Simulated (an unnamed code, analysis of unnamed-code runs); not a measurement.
**Pt adatom (hollow) on monolayer HfS2**

Question: how strongly does the Pt adatom (hollow) bind to monolayer HfS2, in which spin state, and does it put states into the gap? Model: a cell of 27 host atoms with 1 Pt put in, with vacuum above and below.

Program: the unnamed code. Level of theory: plane-wave PAW DFT, PBEsol; supercells relaxed in a periodic cell with vacuum, the primitive cell and the final single points with the Coulomb interaction cut along the normal. Results are calculated unless marked as measured.

**1. Starting point**

The cell holds 28 atoms: 9 Hf, 18 S and 1 Pt. Cell: a = 10.791 Å, b = 10.791 Å, c = 38.000 Å, α = 90.0°, β = 90.0°, γ = 120.0°. It derives from HfS2 (HfS2 monolayer (from P-3m1)), repeated 3×3×1. Vacuum lies along c. Nearest the centre at fractional (0.444, 0.556, 0.579): Pt28 at 0.00 Å, S5 at 2.59 Å, S17 at 2.59 Å, S14 at 2.59 Å, Hf4 at 3.64 Å, Hf13 at 3.64 Å, Hf1 at 3.64 Å, S8 at 4.43 Å.

Structure file:

```xyz
28
Lattice="10.7913 0.0000 0.0000 -5.3957 9.3456 0.0000 0.0000 0.0000 38.0000" Properties=species:S:1:pos:R:3
Hf    1.7986    3.1152   19.0000
S     1.7986    1.0384   20.4457
S     0.0000    2.0768   17.5543
Hf    0.0000    6.2304   19.0000
S     0.0000    4.1536   20.4457
S    -1.7986    5.1920   17.5543
Hf   -1.7986    9.3456   19.0000
S    -1.7986    7.2688   20.4457
S    -3.5971    8.3072   17.5543
Hf    5.3957    3.1152   19.0000
S     5.3957    1.0384   20.4457
S     3.5971    2.0768   17.5543
Hf    3.5971    6.2304   19.0000
S     3.5971    4.1536   20.4457
S     1.7986    5.1920   17.5543
Hf    1.7986    9.3456   19.0000
S     1.7986    7.2688   20.4457
S     0.0000    8.3072   17.5543
Hf    8.9928    3.1152   19.0000
S     8.9928    1.0384   20.4457
S     7.1942    2.0768   17.5543
Hf    7.1942    6.2304   19.0000
S     7.1942    4.1536   20.4457
S     5.3957    5.1920   17.5543
Hf    5.3957    9.3456   19.0000
S     5.3957    7.2688   20.4457
S     3.5971    8.3072   17.5543
Pt    1.7985    5.1920   21.9894
```

The cell's shortest repeat is 10.8 Å.

**2. The perfect sheet**

One layer is cut from the bulk crystal and relaxed, atoms and in-plane cell, with the Coulomb interaction cut along the normal so that the layer doesn't feel its images.

Contents of cell/input.yaml:

```yaml
crystal:
  lattice:
    - [3.639664, 0.0, 0.0]
    - [-1.819832, 3.152042, 0.0]
    - [0.0, 0.0, 26.858806]
  atoms:
    - { symbol: Hf, position: [1.0, 1.0, 0.5] }
    - { symbol: S, position: [0.6666667, 0.3333333, 0.5532192] }
    - { symbol: S, position: [0.3333333, 0.6666667, 0.4467808] }
  periodic: [true, true, false]
basis:
  ecutwfc: 420
  xc_grid: 2
hamiltonian:
  xc: pbesol
kpoints:
  mp_grid: { grid: [10, 10, 1] }
scf:
  occupations: { method: fermi_dirac, width: 0.02 }
  max_iter: 80
relax:
  f_tol: 0.005
  max_steps: 60
  cell: {}
output:
  forces: true
checkpoint:
  write: "../cell.run"
  compress: false
  write_wavefunctions: false
  write_every: 100000
```

Launch:

```console
$ dft run input.yaml --threads 4 --pin off --max-ram 9420MiB --backend cpu --events-out ev --progress --plain --runs-dir out
```

Numbers of over 12 decimals in the logs are rounded to 6 here.

The log of the run:

```text
[... repeated set-up lines and file paths are left out, and long positions are rounded to six places ...]
Warning: crystal.periodic: the lattice vector that does not repeat stood 0.000° off the slab's normal, 26.859 Å along it as the deck builds it. [...]
crystal.periodic: the lattice vector that does not repeat stood 0.000° off the slab's normal, 26.859 Å along it as the deck builds it. [...]
Engine: dft, aarch64-unknown-linux-gnu
Pseudopotentials: kind: paw
Pseudopotential: Hf, paw, valence charge 26, recommended cutoff 420 eV (normal), Hf.paw
Pseudopotential: S, paw, valence charge 6, recommended cutoff 420 eV (normal), S.paw
Functional definition: PBEsol
  exchange = pbesol_x
  correlation = pbesol_c
Crystal: 3 atoms, lattice volume = 338.637 Å³
Basis set: ecut = 420 eV, 6519 PW (Γ), exchange–correlation on 50×50×400 points (8 copies of the dense FFT grid, shifted against one another)
Bands: 23, of which v1, the nominal top of the filled ones, is band 19 counted from 1 (18 counted from 0)
Symmetry: 12 space group operations
Space group: P-3m1 (ITA 164), of the structure as read, at distance tolerance 7.0e-5 Å
k-points: 14 of 100
Non-local potential: Hf, projectors of the file, l = 0: 3, l = 1: 2, l = 2: 2, l = 3: 3
Non-local potential: S, projectors of the file, l = 0: 2, l = 1: 2, l = 2: 2
PAW form: soft (Blöchl's): semilocal exchange-correlation on the pseudo side does not see the compensation charge
PAW frozen core: Hf, regenerated for the run's functional, and the local potential with it (the file was generated under x = pbe(κ = 0.804, μ = 0.219515), c = pbe(β = 0.066725))
PAW frozen core: S, regenerated for the run's functional, and the local potential with it (the file was generated under x = pbe(κ = 0.804, μ = 0.219515), c = pbe(β = 0.066725))
PAW one-centre angular grid: Hf, 590 points (default); XC on 64 Gauss nodes
PAW one-centre angular grid: S, 110 points (default); XC on 64 Gauss nodes
Initial density: superposition of atomic densities (neutral atoms: chi_scale 0, normalization atom), corrected by the library's trained network
Initial wavefunctions: pseudopotential atomic-orbital guess
Functional: x = pbesol(κ = 0.804, μ = 0.123457), c = pbesol(β = 0.046)
SCF iter   1: F=—  HF=-17372.537977 eV  |F-HF|=—  |Δ(HF+E_count)|=         —  Δρ=2.61e-3  dr2=4.48e-2  ethr=1.77e-3  ⟨swp⟩=13.9  Hψ=2446  notcnv=0
preconditioner: auto → none  [insulator: Δε(μ)=1.138 eV  Ē_g=11.616 eV  σ=0.020 eV  W_gap=1.00  n_scr=16 (ndim 8)  ℏωp=11.1 eV  f_vac=0.783  D(μ)=0.00/eV (n_scr^D=0)  ε∞_Penn≈1.9]
SCF iter   2: F=—  HF=-17372.536882 eV  |F-HF|=—  |Δ(HF+E_count)|=   1.10e-3  Δρ=1.73e-3  dr2=3.56e-2  ethr=1.18e-4  ⟨swp⟩=4.6  Hψ=953  notcnv=0
[...]
relax step   1: F+E_penalty+E_count = -17372.52988193 eV  Δ(F+E_penalty+E_count) = +0.000e0 eV  max|allowed force component| = 4.024e-2 eV/Å  Δτ_max = 0.0000 Å  P = -1.201 N/m  Ω = 338.637 Å³  fix = [c, alpha, beta]  reactions: c +0.000 N/m  (8 SCF iters, dr2 threshold 1.00e-7 eV, accepted)
[...]
relax step   2: F+E_penalty+E_count = -17372.53950016 eV  Δ(F+E_penalty+E_count) = -9.618e-3 eV  max|allowed force component| = 3.900e-2 eV/Å  Δτ_max = 0.0196 Å  P = -0.086 N/m  Ω = 330.722 Å³  energy of the carried Pulay correction = +2.228e-4 eV  fix = [c, alpha, beta]  reactions: c -0.000 N/m  (6 SCF iters, dr2 threshold 3.00e-7 eV, accepted)
[...]
relax step   5: F+E_penalty+E_count = -17372.53940514 eV  Δ(F+E_penalty+E_count) = +2.188e-4 eV  max|allowed force component| = 5.513e-5 eV/Å  Δτ_max = 0.0000 Å  P = -0.001 N/m  Ω = 330.765 Å³  fix = [c, alpha, beta]  reactions: c -0.000 N/m  stress off target by 1.11e-3 N/m on what of the cell is left free  SCF on the basis re-selected at this cell (its energy is not comparable with the rows above)  (7 SCF iters)
basis re-selected at this cell: Δ(F+E_penalty+E_count) = +2.188e-4 eV, ΔP = -0.000 N/m vs the last step (what re-selecting the basis moved, of the pressure what is left beyond the Pulay correction that the steps carried, after the strain that the cell walked [...]
SCF converged after 7 iterations
Free energy (F): -17372.539405 eV
Harris-Foulkes:  -17372.539405 eV  (|F-HF|=1.09e-11)
Internal energy: -17372.539405 eV  (E = F + TS)
E sigma→0 (E₀):  -17372.539405 eV
Fermi energy:    -5.749375 eV
--- Per-component energies (eV) ---
  E_band       = -787.598081
  E_kinetic    = 634.891728
  E_local      = -79603.890804  (includes V_loc(G=0)·N_el)
  E_nonlocal   = -1180.780603
  E_hartree    = 39195.411434
  E_xc         = -489.580625
  E_vxc        = -440.151672  (∫ρ·V_xc dr)
  E_paw        = -7974.935006  (= ΣΔE_a)
  E_vpaw       = 1411.510439  (= ΣTr[D̂ρ^β])
  E_aug_tail   = 0.000002  (compensation charges beyond the density's cutoff)
  E_ewald      = 32044.969478
  E_core_change = 1.374990  (= ΣΔE_core)
  E_smearing   = -0.000000  (= −TS)
  E_closure    = -0.000000  (closes the sum)
  Σ components = -17372.539405   (vs F -17372.539405, Δ=0.00e0)
--- Forces (eV/Å), atoms counted from 1 ---
  atom   1  Hf    -0.00000000    -0.00000000     0.00000000
  atom   2  S     -0.00000000     0.00000000     0.00005513
  atom   3  S      0.00000000    -0.00000000    -0.00005513
  max |Σ_I F_I| component: 6.73e-29 eV/Å
--- 2D stress c σ (N/m, compression-positive) ---
       -0.001113       0.000000      -0.000000
        0.000000      -0.001113      -0.000000
       -0.000000      -0.000000      -0.000000
  P = ½ c Tr σ = -0.0011 N/m
--- Relaxed structure (4 steps of the walk, 3 accepted, 1 SCFs on fresh bases) ---
  F+E_penalty+E_count = -17372.53940514 eV   max|allowed force component| = 5.513e-5 eV/Å   (the final SCF, on the basis selected at the relaxed cell)
  cell:  # Å, volume = 330.7649 Å³
    - [3.597110, 0.0, 0]
    - [-1.798555, 3.115189, 0]
    - [0, 0, 29.517617]
  atoms:
    - { symbol: Hf, position: [1.000000, 1.000000, 0.454962] }
    - { symbol: S, position: [0.666667, 0.333333, 0.503939] }
    - { symbol: S, position: [0.333333, 0.666667, 0.405986] }
```

Run time: 14 s. Hardware: 4 threads of Arm Neoverse V1, shared host; peak memory 0.65 GiB; 49 s of CPU time.

The in-plane vectors went from 3.640 and 3.640 Å, as in the bulk, to 3.597 and 3.597 Å; the layer is 2.89 Å thick between its outer atoms.

**3. Does the sheet stay flat and symmetric?**

The defect-free supercell is relaxed from atoms displaced by 0.08 Å at random. A buckling or a charge-density wave of the sheet itself would otherwise be counted to the defect.

Contents of pristine.relax/input.yaml:

```yaml
crystal:
  lattice:
    - [10.791330164, 0.0, 0.0]
    - [-5.395665082, 9.3455660626, 0.0]
    - [0.0, 0.0, 15.0]
  atoms:
    - { symbol: Hf, position: [0.3333333333, 0.3333333333, 0.5] }
    - { symbol: S, position: [0.2222222222, 0.1111111111, 0.5963780819] }
    - { symbol: S, position: [0.1111111111, 0.2222222222, 0.4036219181] }
    - { symbol: Hf, position: [0.3333333333, 0.6666666667, 0.5] }
[... 17 atom lines left out ...]
    - { symbol: Hf, position: [1.0, 0.6666666667, 0.5] }
    - { symbol: S, position: [0.8888888889, 0.4444444444, 0.5963780819] }
    - { symbol: S, position: [0.7777777778, 0.5555555556, 0.4036219181] }
    - { symbol: Hf, position: [1.0, 1.0, 0.5] }
    - { symbol: S, position: [0.8888888889, 0.7777777778, 0.5963780819] }
    - { symbol: S, position: [0.7777777778, 0.8888888889, 0.4036219181] }
basis:
  ecutwfc: 420
  xc_grid: 2
hamiltonian:
  xc: pbesol
kpoints:
  mp_grid: { grid: [2, 2, 1] }
scf:
  occupations: { method: fermi_dirac, width: 0.01 }
  max_iter: 80
output:
  forces: true
relax:
  f_tol: 0.015
  max_steps: 100
  random_displacement: { amplitude: 0.08, seed: 370 }
```

The log of the run:

```text
[...]
Crystal: 27 atoms, lattice volume = 1512.766 Å³
Basis set: ecut = 420 eV, 29463 PW (Γ), exchange–correlation on 150×150×216 points (8 copies of the dense FFT grid, shifted against one another)
Bands: 206, of which v1, the nominal top of the filled ones, is band 171 counted from 1 (170 counted from 0)
Symmetry: 1 space group operations
k-points: 4
[...]
SCF iter   1: F=—  HF=-156352.098180 eV  |F-HF|=—  |Δ(HF+E_count)|=         —  Δρ=3.31e-3  dr2=3.09e-1  ethr=1.77e-3  ⟨swp⟩=7.2  Hψ=3414  notcnv=0  defer=32
[...]
SCF iter   7: F=-156352.061206 eV  HF=-156352.061201 eV  |F-HF|=4.26e-6  |Δ(HF+E_count)|=   7.38e-8  Δρ=1.23e-5  dr2=1.97e-6  ethr=1.64e-9  ⟨swp⟩=5.0  Hψ=3068  notcnv=0
SCF 1 converged in 7 iterations: F = -156352.061206 eV  dr2 = 1.97e-6
[...]
- { symbol: Hf, position: [0.333472, 0.666189, 0.500631] }
    - { symbol: S, position: [0.222356, 0.444005, 0.597009] }
    - { symbol: S, position: [0.111204, 0.555077, 0.404364] }
    - { symbol: Hf, position: [0.333447, 0.999512, 0.500650] }
    - { symbol: S, position: [0.222402, 0.777313, 0.596999] }
    - { symbol: S, position: [0.111216, 0.888360, 0.404352] }
    - { symbol: Hf, position: [0.666783, 0.332839, 0.500673] }
    - { symbol: S, position: [0.555671, 0.110610, 0.596982] }
    - { symbol: S, position: [0.444564, 0.221766, 0.404362] }
    - { symbol: Hf, position: [0.666792, 0.666173, 0.500640] }
[...]
- { symbol: Hf, position: [0.666796, 0.999522, 0.500657] }
[...]
- { symbol: Hf, position: [1.000134, 0.332859, 0.500684] }
[...]
- { symbol: Hf, position: [1.000123, 0.666177, 0.500747] }
    - { symbol: S, position: [0.888996, 0.443931, 0.597028] }
    - { symbol: S, position: [0.777948, 0.555073, 0.404363] }
    - { symbol: Hf, position: [1.000115, 0.999515, 0.500631] }
    - { symbol: S, position: [0.888989, 0.777323, 0.596996] }
    - { symbol: S, position: [0.777898, 0.888401, 0.404317] }
[key lines of the parts left out:]
SCF converged after 6 iterations
Free energy (F): -156352.735762 eV
Fermi energy:    0.303366 eV
```

The job ended after 98 s (4 threads; peak memory 5.1 GiB; 6.3 min of CPU time).

A first try of the k-points missed the dense mesh's energy by 78 meV an atom, so the mesh was refined. At a 2×2×1 Γ-centred mesh the symmetric supercell lies within 5 meV an atom of the primitive cell's dense mesh.

It returns to the energy of the symmetric cell, so the symmetric sheet is kept as the host.

**4. Band edges against the vacuum level**

With the interaction cut along the normal, the potential far from the sheet is the zero of energy, so band edges and defect states of different cells share one scale, as long as a cell has no dipole along the normal.

Contents of host/input.yaml:

```yaml
crystal:
  lattice:
    - [3.5971100547, 0.0, 0.0]
    - [-1.7985550273, 3.1151886875, 0.0]
    - [0.0, 0.0, 38.0]
  atoms:
    - { symbol: Hf, position: [1.0, 1.0, 0.5] }
    - { symbol: S, position: [0.6666666667, 0.3333333333, 0.5380439797] }
    - { symbol: S, position: [0.3333333333, 0.6666666667, 0.4619560203] }
  periodic: [true, true, false]
basis:
  ecutwfc: 420
  xc_grid: 2
hamiltonian:
  xc: pbesol
kpoints:
  mp_grid: { grid: [6, 6, 1] }
  band_path: { path: [VBM, CBM], npoints: 1 }
scf:
  occupations: { method: fixed }
  max_iter: 80
output:
  forces: true
  eigenvalues: true
  write_potential: true
  volumetric_format: npy
```

The log of the run:

```text
[...]
Crystal: 3 atoms, lattice volume = 425.816 Å³
Basis set: ecut = 420 eV, 8179 PW (Γ), exchange–correlation on 50×50×512 points (8 copies of the dense FFT grid, shifted against one another)
Bands: 23, of which v1, the nominal top of the filled ones, is band 19 counted from 1 (18 counted from 0)
Symmetry: 12 space group operations
[...]
k-points: 7 of 36
[...]
SCF iter   1: F=—  HF=-17372.531451 eV  |F-HF|=—  |Δ(HF+E_count)|=         —  Δρ=2.05e-3  dr2=3.31e-2  ethr=1.77e-3  ⟨swp⟩=7.4  Hψ=901  notcnv=0  defer=13
[...]
SCF iter   7: F=-17372.526189 eV  HF=-17372.526189 eV  |F-HF|=6.67e-8  |Δ(HF+E_count)|=   7.87e-8  Δρ=1.82e-6  dr2=8.87e-9  ethr=2.63e-10  ⟨swp⟩=29.7  Hψ=2139  notcnv=0
SCF 1 converged in 7 iterations: F = -17372.526189 eV  dr2 = 8.87e-9
[...]
NSCF: frozen V_eff on 7 k-points
[...]
WARN: The input density's exchange-correlation potential varies sharply where the density is thin. Do not read a vacuum level from v_tot or v_xc, or from such a field of the output density. [...]
SCF converged after 7 iterations
Free energy (F): -17372.526189 eV
[...]
Internal energy: -17372.526189 eV  (E = F + TS)
E sigma→0 (E₀):  -17372.526189 eV
Fermi energy:    -6.289826 eV
[...]
--- Forces (eV/Å), atoms counted from 1 ---
  atom   1  Hf     0.00000000    -0.00000000     0.00000000
  atom   2  S      0.00000000    -0.00000000    -0.01035536
  atom   3  S     -0.00000000     0.00000000     0.01035536
  max |Σ_I F_I| component: 1.85e-17 eV/Å
--- Band table (eV; the first three rows and the last of 7) ---
[...]
[... further k-points left out ...]
```

Wall time 3.9 s (4 threads); peak memory 0.68 GiB.

The band edges were searched for over the zone, on the density of this mesh. The valence top lies 6.29 eV and the conduction bottom 5.20 eV below the vacuum level: a gap of 1.09 eV.

[end of part 1 of 2]

[Logs are printed without paths, hosts, clocks, repeated set-up lines and the standing remarks that a program may print on its own settings, such as how far it seeks lower states.]

[Hosts, paths, dates, database ids (printed as entryN), source tags and the programs' standing remarks are cut or masked in the printed files.]

[Maps of the electrostatic potential energy from the unnamed code leave out the sawtooth potential of an applied field or a dipole correction, so their vacuum need not be flat.]
